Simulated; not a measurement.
# A GeI2/CdI2 heterostructure: alignment and tunnelling, part 2 of 4

Is the second crystal in GeI2/CdI2 a barrier for electrons, for holes, or both? The lead is GeI2 1T layers and the layer set into it CdI2 1T layers, on a common net of side 4.25 Å (+0.0 % and -0.7 % against typed lattice constants near PBE's). Layer spacings come from each crystal relaxed along the normal on that net, and the joins take the mean spacing. The first steps treat the bulk crystals alone.

PBE+D3(BJ) DFT, plane waves, PAW files (the session's first sound run).

So far. Step 3 (The bulk crystal and its band edges, strain 0, crystal …): The searched edges give 1.89 eV, under the 1.92 eV of the mesh, which misses an edge.

The structure was built from a prototype and need not be the compound's stable phase.

### 4. Relaxing along the normal, strain -0.007, crystal CdI2 1T layers

This step: PBE+D3(BJ) DFT, plane waves, PAW files.

System of this step: CdI2. The structure is trigonal, space group P-3m1 (No. 164). The conventional cell has a = 4.250 Å, b = 4.250 Å, c = 6.860 Å, α = 90.00°, β = 90.00°, γ = 120.00°. I has 3 Cd at 3.00 Å nearest. Nearest to Cd lie 6 I at 3.00 Å. Farther neighbours and most contacts between anions are not listed.

The crystal is held to the common net and relaxed along the normal.

The input, input.yaml:

```yaml
crystal:
  lattice:
    - [4.25, 0.0, 0.0]
    - [-2.125, 3.6806079661, 0.0]
    - [0.0, 0.0, 6.86]
  atoms:
    - { symbol: I, position: [0.3333333333, 0.6666666667, 0.0] }
    - { symbol: Cd, position: [0.0, 0.0, 0.250728863] }
    - { symbol: I, position: [0.6666666667, 0.3333333333, 0.5014577259] }
kpoints:
  mp_grid: { grid: [6, 6, 4] }
scf:
  occupations: { method: fixed }
  max_iter: 120
hamiltonian:
  xc: pbe
  dispersion: d3bj
output: {}
relax:
  f_tol: 0.01
  max_steps: 40
  cell: { fix: [a, b, angles] }
```

On the command line:

```sh
$ dft run input.yaml --threads 4 --pin off --max-ram 10240MiB --backend cpu --events-out ev --progress --plain --runs-dir out
```

Numbers of over 12 decimals in the logs are rounded to 6 here.

Output:

```text
[...]
Crystal: 3 atoms, lattice volume = 107.308 Å³
Basis set: ecut = 420 eV, 2081 PW (Γ), exchange–correlation on 60×60×96 points (8 copies of the dense FFT grid, shifted against one another)
Bands: 33, of which v1, the nominal top of the filled ones, is band 27 counted from 1 (26 counted from 0)
Symmetry: 12 space group operations
[...]
k-points: 24 of 144
[...]
SCF iter   1: F=—  HF=-23282.987738 eV  |F-HF|=—  |Δ(HF+E_count)|=         —  Δρ=5.90e-4  dr2=3.93e-4  ethr=1.77e-3  ⟨swp⟩=5.2  Hψ=2794  notcnv=0  defer=83
[...]
SCF iter   7: F=-23282.988080 eV  HF=-23282.988081 eV  |F-HF|=6.24e-8  |Δ(HF+E_count)|=   8.34e-8  Δρ=5.29e-6  dr2=9.34e-8  ethr=1.85e-10  ⟨swp⟩=4.8  Hψ=2519  notcnv=0
SCF 1 converged in 7 iterations: F = -23282.988080 eV  dr2 = 9.34e-8
[...]
relax step   1: F+E_penalty+E_count = -23282.98808049 eV  Δ(F+E_penalty+E_count) = +0.000e0 eV  max|allowed force component| = 4.950e-2 eV/Å  Δτ_max = 0.0000 Å  P = +0.011 GPa  Ω = 107.308 Å³  fix = [a, b, alpha, beta, gamma]  reactions: a -0.013, b -0.013 GPa  (7 SCF iters, dr2 threshold 1.00e-7 eV, accepted)
Crystal: 3 atoms, lattice volume = 106.735 Å³
Basis set: ecut = 420 eV, 2069 PW (Γ), exchange–correlation on 60×60×96 points (8 copies of the dense FFT grid, shifted against one another)
[...]
SCF iter   6: F=-23282.988446 eV  HF=-23282.988446 eV  |F-HF|=3.64e-8  |Δ(HF+E_count)|=   3.03e-7  Δρ=7.98e-6  dr2=6.07e-8  ethr=2.84e-10  ⟨swp⟩=5.0  Hψ=2502  notcnv=0
SCF 2 converged in 6 iterations: F = -23282.988446 eV  dr2 = 6.07e-8
relax step   2: F+E_penalty+E_count = -23282.98844575 eV  Δ(F+E_penalty+E_count) = -3.653e-4 eV  max|allowed force component| = 5.137e-2 eV/Å  Δτ_max = 0.0255 Å  P = -0.216 GPa  Ω = 106.735 Å³  energy of the carried Pulay correction = +9.841e-5 eV  fix = [a, b, alpha, beta, gamma]  reactions: a -0.207, b -0.207 GPa  (6 SCF iters, dr2 threshold 1.53e-7 eV, accepted)
Crystal: 3 atoms, lattice volume = 106.799 Å³
[...]
SCF iter   5: F=-23282.988899 eV  HF=-23282.988899 eV  |F-HF|=2.18e-8  |Δ(HF+E_count)|=   4.71e-8  Δρ=6.88e-6  dr2=5.43e-8  ethr=3.05e-10  ⟨swp⟩=5.0  Hψ=2617  notcnv=0
SCF 3 converged in 5 iterations: F = -23282.988899 eV  dr2 = 5.43e-8
relax step   3: F+E_penalty+E_count = -23282.98889948 eV  Δ(F+E_penalty+E_count) = -4.537e-4 eV  max|allowed force component| = 4.214e-3 eV/Å  Δτ_max = 0.0094 Å  P = -0.089 GPa  Ω = 106.799 Å³  energy of the carried Pulay correction = +8.754e-5 eV  fix = [a, b, alpha, beta, gamma]  reactions: a -0.104, b -0.104 GPa  (5 SCF iters, dr2 threshold 1.65e-7 eV, accepted)
[...]
relax step   4: F+E_penalty+E_count = -23282.98894411 eV  Δ(F+E_penalty+E_count) = -4.462e-5 eV  max|allowed force component| = 4.624e-4 eV/Å  Δτ_max = 0.0007 Å  P = -0.065 GPa  Ω = 106.687 Å³  energy of the carried Pulay correction = +1.068e-4 eV  fix = [a, b, alpha, beta, gamma]  reactions: a -0.086, b -0.086 GPa  (5 SCF iters, dr2 threshold 8.82e-9 eV, accepted)
[...]
SCF iter   5: F=-23282.988846 eV  HF=-23282.988846 eV  |F-HF|=3.64e-12  |Δ(HF+E_count)|=  4.37e-11  Δρ=6.48e-8  dr2=7.34e-12  ethr=1.00e-12  ⟨swp⟩=6.0  Hψ=3270  notcnv=0
SCF 5 converged in 5 iterations: F = -23282.988846 eV  dr2 = 7.34e-12
relax step   5: F+E_penalty+E_count = -23282.98884575 eV  Δ(F+E_penalty+E_count) = +9.836e-5 eV  max|allowed force component| = 4.587e-4 eV/Å  Δτ_max = 0.0000 Å  P = -0.065 GPa  Ω = 106.687 Å³  fix = [a, b, alpha, beta, gamma]  reactions: a -0.086, b -0.086 GPa  stress off target by 2.23e-2 GPa on what of the cell is left free  SCF on the basis re-selected at this cell (its energy is not comparable with the rows above)  (5 SCF iters)
[...]
SCF converged after 5 iterations
Free energy (F): -23282.988846 eV
[...]
Internal energy: -23282.988846 eV  (E = F + TS)
E sigma→0 (E₀):  -23282.988846 eV
Fermi energy:    6.274407 eV
[...]
--- Forces (eV/Å), atoms counted from 1 ---
  atom   1  I      0.00000000     0.00000000     0.00045868
  atom   2  Cd     0.00000000     0.00000000     0.00000000
  atom   3  I      0.00000000    -0.00000000    -0.00045868
  max |Σ_I F_I| component: 4.63e-18 eV/Å
--- Stress (GPa, compression-positive) ---
       -0.085893       0.000000      -0.000000
       -0.000000      -0.085893       0.000000
       -0.000000       0.000000      -0.022340
  P = ⅓ Tr σ = -0.0647 GPa (-0.647 kbar)
--- Relaxed structure (4 steps of the walk, 4 accepted, 1 SCFs on fresh bases) ---
[...]
cell:  # Å, volume = 106.6870 Å³
    - [4.250000, 0, 0]
    - [-2.125000, 3.680608, 0]
    - [0, 0, 6.820290]
  atoms:
    - { symbol: I, position: [0.333333, 0.666667, -0.00245078] }
    - { symbol: Cd, position: [0, 0, 0.250729] }
    - { symbol: I, position: [0.666667, 0.333333, 0.503909] }
```

The job ended after 5.1 s (4 threads of Arm Neoverse V1, shared host; peak memory 0.47 GiB; 19 s of CPU time).

The steps of the relaxation:

| step | energy less that of the first step (eV) | largest force component (eV/Å) | pressure (GPa) | volume (Å³) |
| --- | --- | --- | --- | --- |
| 1 | 0.0000 | 0.0495 | 0.01 | 107.31 |
| 2 | -0.0004 | 0.0514 | -0.22 | 106.74 |
| 3 | -0.0008 | 0.0042 | -0.09 | 106.80 |
| 4 | -0.0009 | 0.0005 | -0.07 | 106.69 |
| 5* | -0.0008 | 0.0005 | -0.06 | 106.69 |

Relaxation steps marked * repeat the geometry before them on a plane-wave basis chosen anew for their cell, so energy and pressure can jump there.

Forces are held to the 12 operations that the run works with; a distortion that breaks them can't arise in this run.

| conventional cell, symmetrised | before | after | change |
| --- | --- | --- | --- |
| a (Å) | 4.250 | 4.250 | +0.0 % |
| b (Å) | 4.250 | 4.250 | +0.0 % |
| c (Å) | 6.860 | 6.820 | -0.6 % |
| volume (Å³/atom) | 35.77 | 35.56 | -0.6 % |

The atoms that moved most (Å, as changes of fractional coordinates times the final cell):

| atom | dx | dy | dz | length |
| --- | --- | --- | --- | --- |
| I1 | 0.000 | 0.000 | -0.017 | 0.017 |
| I3 | 0.000 | 0.000 | 0.017 | 0.017 |

Final coordinates:

```cif
data_structure
_symmetry_space_group_name_H-M 'P 1'
_symmetry_Int_Tables_number 1
_cell_length_a 4.2500
_cell_length_b 4.2500
_cell_length_c 6.8203
_cell_angle_alpha 90.000
_cell_angle_beta 90.000
_cell_angle_gamma 120.000
_cell_volume 106.69
loop_
_atom_site_label
_atom_site_type_symbol
_atom_site_fract_x
_atom_site_fract_y
_atom_site_fract_z
_atom_site_occupancy
I1 I 0.33333 0.66667 0.99755 1
Cd2 Cd 0.00000 0.00000 0.25073 1
I3 I 0.66667 0.33333 0.50391 1
```

This step gave:

| Quantity | Value |
| --- | --- |
| free energy | -23282.9888 eV |
| Fermi energy | 6.274 eV |
| pressure | -0.06471 GPa |

The relaxation ends with a largest force component of 4.6e-4 eV/Å.

### 5. The bulk crystal and its band edges, strain -0.007, crystal CdI2 1T layers

This step: PBE DFT, plane waves, PAW files.

The band edges of the next crystal.

The input, input.yaml:

```yaml
crystal:
  lattice:
    - [4.25, 0.0, 0.0]
    - [-2.125, 3.6806079661, 0.0]
    - [0.0, 0.0, 6.8202900353]
  atoms:
    - { symbol: I, position: [0.3333333333, 0.6666666667, -0.0024507837] }
    - { symbol: Cd, position: [0.0, 0.0, 0.250728863] }
    - { symbol: I, position: [0.6666666667, 0.3333333333, 0.5039085096] }
kpoints:
  mp_grid: { grid: [8, 8, 4] }
  band_path: { path: [VBM, CBM], npoints: 24 }
scf:
  occupations: { method: fixed }
  max_iter: 120
hamiltonian:
  xc: pbe
output:
  eigenvalues: true
checkpoint:
  write: CdI2.run
  compress: false
  write_wavefunctions: false
```

Output:

```text
[...]
Crystal: 3 atoms, lattice volume = 106.687 Å³
Basis set: ecut = 420 eV, 2069 PW (Γ)
Bands: 33, of which v1, the nominal top of the filled ones, is band 27 counted from 1 (26 counted from 0)
Symmetry: 12 space group operations
[...]
k-points: 35 of 256
[...]
SCF iter   1: F=—  HF=-23281.989087 eV  |F-HF|=—  |Δ(HF+E_count)|=         —  Δρ=5.95e-4  dr2=3.72e-4  ethr=1.77e-3  ⟨swp⟩=5.1  Hψ=4070  notcnv=0  defer=127
[...]
SCF iter   7: F=-23281.989467 eV  HF=-23281.989468 eV  |F-HF|=5.29e-8  |Δ(HF+E_count)|=   5.67e-8  Δρ=5.18e-6  dr2=8.17e-8  ethr=1.85e-10  ⟨swp⟩=11.6  Hψ=5488  notcnv=0
SCF 1 converged in 7 iterations: F = -23281.989467 eV  dr2 = 8.17e-8
[...]
SCF converged after 7 iterations
Free energy (F): -23281.989467 eV
[...]
Internal energy: -23281.989467 eV  (E = F + TS)
E sigma→0 (E₀):  -23281.989467 eV
Fermi energy:    6.290489 eV
[...]
--- Band table (eV; the first three rows and the last of 35) ---
  k-point 0: bands = [... 23 lower, 5.9818, 6.1055, 6.1055, 6.1660, 8.7157, 10.7502, 12.6424, 12.6424, ... 2 higher]
  k-point 1: bands = [... 23 lower, 5.8907, 5.8907, 6.2094, 6.2094, 9.3455, 10.7866, 12.5244, 12.5244, ... 2 higher]
  k-point 2: bands = [... 23 lower, 5.8391, 5.8391, 6.2738, 6.2738, 9.8924, 10.7922, 12.4175, 12.4175, ... 2 higher]
  k-point 34: bands = [... 23 lower, 3.8121, 4.2050, 5.9672, 6.0414, 9.5803, 11.7164, 11.9367, 13.3233, ... 2 higher]
```

Wall time 8.5 s (4 threads); peak memory 0.45 GiB.

Numbers from this step:

```yaml
free_energy: -23281.9895 eV
fermi_energy: 6.290 eV
gap_on_the_k_mesh: 2.339 eV
gap_on_path: 2.294 eV, by band count; negative where bands overlap
edge_places_on_path: 0, 0.7598 1/A along the path
```

Electronic bands along the path, in eV, zero at the Fermi level (highest filled level under fixed occupations); v1 is the highest filled band, c1 the lowest empty one:

| point | v4 | v3 | v2 | v1 | c1 | c2 | c3 | c4 |
| --- | --- | --- | --- | --- | --- | --- | --- | --- |
| VBM | -0.78 | -0.67 | -0.23 | 0.00 | 3.30 | 4.98 | 5.93 | 6.37 |
| halfway | -1.67 | -1.15 | -0.35 | -0.10 | 3.02 | 5.19 | 6.57 | 6.75 |
| CBM | -1.35 | -1.32 | -0.58 | -0.42 | 2.30 | 5.06 | 6.12 | 6.71 |

The searched edges give 2.29 eV, under the 2.34 eV of the mesh, which misses an edge.

### 6. T(E) of the stack, stack GeI2 12 / CdI2 3, barrier thickness 6.8 Å

This step: PBE DFT, plane waves, PAW files; ballistic transmission by layer matching, the first crystal as both leads.

System of this step: GeI2 (12) / CdI2 (3). The cell holds 15 atoms: 10 I, 4 Ge and 1 Cd. Cell: a = 4.250 Å, b = 4.250 Å, c = 34.025 Å, α = 90.0°, β = 90.0°, γ = 120.0°. Regions: 0: GeI2, 12 atoms (8 I and 4 Ge); 1: CdI2, 3 atoms (2 I and 1 Cd). The structure's axis is c.

The layer is set into the first crystal, whose middle serves as both leads. T(E) is solved over a window about the lead's gap, at the wavevectors (0, 0) and (0, 0.1693).

The input, input.yaml:

```yaml
crystal:
  lattice:
    - [4.25, 0.0, 0.0]
    - [-2.125, 3.6806079661, 0.0]
    - [0.0, 0.0, 34.0247727073]
  atoms:
    - { symbol: I, position: [0.3333333333, 0.6666666667, 0.0] }
    - { symbol: Ge, position: [0.0, 0.0, 0.0510955804] }
    - { symbol: I, position: [0.6666666667, 0.3333333333, 0.1021911608] }
    - { symbol: I, position: [0.3333333333, 0.6666666667, 0.1998873211] }
    - { symbol: Ge, position: [0.0, 0.0, 0.2509829015] }
    - { symbol: I, position: [0.6666666667, 0.3333333333, 0.3020784819] }
    - { symbol: I, position: [0.3333333333, 0.6666666667, 0.3997746422] }
    - { symbol: Ge, position: [0.0, 0.0, 0.4508702226] }
    - { symbol: I, position: [0.6666666667, 0.3333333333, 0.501965803] }
    - { symbol: I, position: [0.3333333333, 0.6666666667, 0.5996619633] }
    - { symbol: Ge, position: [0.0, 0.0, 0.6507575438] }
    - { symbol: I, position: [0.6666666667, 0.3333333333, 0.7018531242] }
    - { symbol: I, position: [0.3333333333, 0.6666666667, 0.8001765207] }
    - { symbol: Cd, position: [0.0, 0.0, 0.8509265621] }
    - { symbol: I, position: [0.6666666667, 0.3333333333, 0.9016766034] }
kpoints:
  mp_grid: { grid: [8, 8, 1] }
scf:
  occupations: { method: fixed }
  max_iter: 120
hamiltonian:
  xc: pbe
output:
  eigenvalues: true
  transmission:
    leads: [[4, 7]]
    kpoints: [[0.0, 0.0], [0.0, 0.1693]]
    e_range: [-1.5, 3.9]
    de: 0.07
  write_potential: true
  write_density: true
  volumetric_format: npy
```

Output:

```text
[...]
Crystal: 15 atoms, lattice volume = 532.235 Å³
Basis set: ecut = 420 eV, 10379 PW (Γ)
Bands: 148, of which v1, the nominal top of the filled ones, is band 123 counted from 1 (122 counted from 0)
Symmetry: 12 space group operations
[...]
k-points: 10 of 64
[...]
SCF iter   1: F=—  HF=-100569.181577 eV  |F-HF|=—  |Δ(HF+E_count)|=         —  Δρ=7.43e-4  dr2=1.03e-2  ethr=1.77e-3  ⟨swp⟩=5.0  Hψ=4553  notcnv=0  defer=221
[...]
SCF iter   8: F=-100569.182688 eV  HF=-100569.182688 eV  |F-HF|=4.37e-8  |Δ(HF+E_count)|=   3.45e-7  Δρ=3.03e-6  dr2=5.81e-8  ethr=4.07e-11  ⟨swp⟩=13.9  Hψ=8328  notcnv=0
SCF 1 converged in 8 iterations: F = -100569.182688 eV  dr2 = 5.81e-8
[...]
transmission: 9 of 86 steps passed
transmission: 25 of 86 steps passed
[...]
transmission: 86 of 86 steps passed
SCF converged after 8 iterations
Free energy (F): -100569.182688 eV
[...]
Internal energy: -100569.182688 eV  (E = F + TS)
E sigma→0 (E₀):  -100569.182688 eV
Fermi energy:    5.942053 eV
[...]
--- Band table (eV; the first three rows and the last of 10) ---
  k-point 0: bands = [... 119 lower, 5.3992, 5.5855, 5.6929, 5.9093, 7.8688, 7.9640, 7.9985, 8.1145, ... 21 higher]
  k-point 1: bands = [... 119 lower, 5.7503, 5.8215, 5.8920, 5.9421, 8.2122, 8.3111, 8.3569, 8.5057, ... 21 higher]
  k-point 2: bands = [... 119 lower, 5.3917, 5.5172, 5.7030, 5.8106, 8.3915, 8.5199, 8.6550, 8.8082, ... 21 higher]
  k-point 9: bands = [... 119 lower, 5.3186, 5.4805, 5.6154, 5.7475, 8.4171, 9.0140, 9.1461, 9.2455, ... 21 higher]
--- Transmission ---
  basis      : 139 plane waves across, 43 finite elements along
  points     : 2, as listed
  energies   : 78 from -1.500000 to 3.890000 eV about the Fermi level, 0.070000 eV apart; the leads are filled to 0.963368 eV, and channels, transmission and decay are at 0.950000 eV
  crystal 0  : I2Ge1, at the sites [4, 7], period 6.8011 Å, over 27.20 Å; its Hamiltonian steps by up to 4.0 meV
    offset         : up to 0.0000 Å between an atom of the period and one for which it stands
    channels       : 0.000000e0 a spin
    conductance    : none, the energies end too early or step too widely for 300 K: set another output.transmission.e_range or a lower de, or, where they end at an eighth of basis.ecutwfc, a higher one
    slowest decay  : 0.3121 /Å at (0.0000, 0.0000)
  junction   : crystal 0 to crystal 0, 11.94 to 39.16 Å
    transmission   : 0.000000e0 a spin
[...]
```

The job ended after 31 s (4 threads; peak memory 1.9 GiB; 2 min of CPU time).

This step gave:

```yaml
free_energy: -100569.1827 eV
fermi_energy: 5.942 eV
gap_on_the_k_mesh: 1.927 eV
potential_step_in_the_lower_lead: 4 meV
slowest_decay_in_the_lead_at_its_filling_level: 0.3121 Å⁻¹
```

One spin. Transmission, mean over the listed wavevectors against energy, zero at the highest filled level on the SCF mesh:

| energy (eV) | transmission, mean over the listed wavevectors |
| --- | --- |
| -1.50 | 0.667 |
| -1.36 | 0.419 |
| -1.22 | 0.221 |
| -1.08 | 0.461 |
| -0.94 | 0.745 |
| -0.87 | 0.945 |
| -0.80 | 0.712 |
| -0.66 | 0.470 |
| -0.45 | 0.371 |
| -0.31 | 0.290 |
| -0.17 | 0.192 |
| -0.03 | 0.0514 |
| 0.11 | 0 |
| 0.25 | 0 |
| 0.39 | 0 |
| 0.53 | 0 |
| 0.67 | 0 |
| 0.81 | 0 |
| 0.95 | 0 |
| 1.09 | 0 |
| 1.30 | 0 |
| 1.44 | 0 |
| 1.58 | 0 |
| 1.72 | 0 |
| 1.86 | 0 |
| 1.93 | 0.500 |
| 2.00 | 0.407 |
| 2.14 | 0.149 |
| 2.28 | 0 |
| 2.42 | 0.246 |
| 2.56 | 0.202 |
| 2.70 | 0.0870 |
| 2.84 | 5.9e-6 |
| 3.05 | 0.0117 |
| 3.19 | 0.0147 |
| 3.33 | 0.00551 |
| 3.47 | 0 |
| 3.61 | 0 |
| 3.75 | 0 |
| 3.89 | 0 |

Lower lead, k parallel (0, 0); values up to 1.5 1/Å, a degenerate pair printed once or twice; energies at which all values exceed this have no row. The Im kz of the slowest decaying states by energy, zero at the highest filled level on the SCF mesh:

| energy (eV) | decay 1 (Å⁻¹) | decay 2 (Å⁻¹) | decay 3 (Å⁻¹) | decay 4 (Å⁻¹) |
| --- | --- | --- | --- | --- |
| -1.5000 | 0.559 | 0.989 | 1.17 | - |
| -1.2200 | 1.03 | 1.13 | - | - |
| -1.0100 | 0.0398 | 1.04 | 1.11 | - |
| -0.7300 | 0.310 | 1.05 | 1.08 | - |
| -0.5200 | 0.421 | 1.05 | 1.05 | - |
| -0.2400 | 0.492 | 1.02 | 1.05 | - |
| -0.0300 | 0.520 | 0.990 | 1.04 | - |
| 0.2500 | 0.189 | 0.539 | 0.956 | 1.04 |
| 0.5300 | 0.263 | 0.543 | 0.922 | 1.03 |
| 0.7400 | 0.295 | 0.540 | 0.898 | 1.02 |
| 1.0200 | 0.315 | 0.527 | 0.868 | 1.00 |
| 1.2300 | 0.313 | 0.511 | 0.846 | 0.994 |
| 1.5100 | 0.282 | 0.481 | 0.820 | 0.979 |
| 1.7200 | 0.223 | 0.451 | 0.802 | 0.966 |
| 2.0000 | 0.394 | 0.781 | 0.948 | - |
| 2.2800 | 0.153 | 0.301 | 0.762 | 0.929 |
| 2.4900 | 0.144 | 0.259 | 0.750 | 0.914 |
| 2.7700 | 0.139 | 0.322 | 0.734 | 0.892 |
| 2.9800 | 0.284 | 0.346 | 0.722 | 0.875 |
| 3.2600 | 0.361 | 0.365 | 0.706 | 0.852 |
| 3.4700 | 0.371 | 0.395 | 0.693 | 0.833 |
| 3.7500 | 0.373 | 0.425 | 0.674 | 0.806 |

Lower lead, k parallel (0, 0.1693); values up to 1.5 1/Å, a degenerate pair printed once or twice; energies at which all values exceed this have no row. Table of Im kz of the slowest decaying states by energy, zero at the highest filled level on the SCF mesh:

| energy (eV) | decay 1 (Å⁻¹) | decay 2 (Å⁻¹) | decay 3 (Å⁻¹) | decay 4 (Å⁻¹) |
| --- | --- | --- | --- | --- |
| -1.5000 | 0.176 | 0.230 | 1.03 | 1.36 |
| -1.2200 | 0.199 | 0.282 | 1.01 | 1.33 |
| -1.0100 | 0.290 | 0.990 | 1.31 | 1.34 |
| -0.7300 | 0.0667 | 0.151 | 0.272 | 0.968 |
| -0.5200 | 0.139 | 0.230 | 0.298 | 0.952 |
| -0.2400 | 0.180 | 0.387 | 0.930 | 1.23 |
| -0.0300 | 0.222 | 0.427 | 0.913 | 1.20 |
| 0.2500 | 0.197 | 0.275 | 0.461 | 0.890 |
| 0.5300 | 0.268 | 0.303 | 0.481 | 0.867 |
| 0.7400 | 0.298 | 0.315 | 0.488 | 0.849 |
| 1.0200 | 0.322 | 0.323 | 0.489 | 0.824 |
| 1.2300 | 0.320 | 0.333 | 0.485 | 0.806 |
| 1.5100 | 0.303 | 0.341 | 0.470 | 0.780 |
| 1.7200 | 0.268 | 0.353 | 0.453 | 0.760 |
| 2.0000 | 0.204 | 0.354 | 0.420 | 0.733 |
| 2.2800 | 0.0135 | 0.338 | 0.371 | 0.707 |
| 2.4900 | 0.314 | 0.314 | 0.686 | 0.892 |
| 2.7700 | 0.0412 | 0.159 | 0.251 | 0.660 |
| 2.9800 | 0.109 | 0.194 | 0.639 | 0.827 |
| 3.2600 | 0.242 | 0.315 | 0.612 | 0.790 |
| 3.4700 | 0.127 | 0.315 | 0.358 | 0.590 |
| 3.7500 | 0.240 | 0.370 | 0.390 | 0.560 |

At the listed wavevectors the lead's channels close after -0.03 eV and open again at +1.93 eV (grid energies). At +2.13 eV, 0.2 eV over the upper of these grid energies, the mean transmission is 0.17, and at -0.23 eV it is 0.24. In the worse lead the potential repeats within 4 meV, which the program lets pass.

(Continued in part 3 of 4.)

[Logs are printed without paths, hosts, clocks, repeated set-up lines and the standing remarks that a program may print on its own settings, such as how far it seeks lower states.]

[Hosts, paths, dates, database ids (printed as entryN), source tags and the programs' standing remarks are cut or masked in the printed files.]
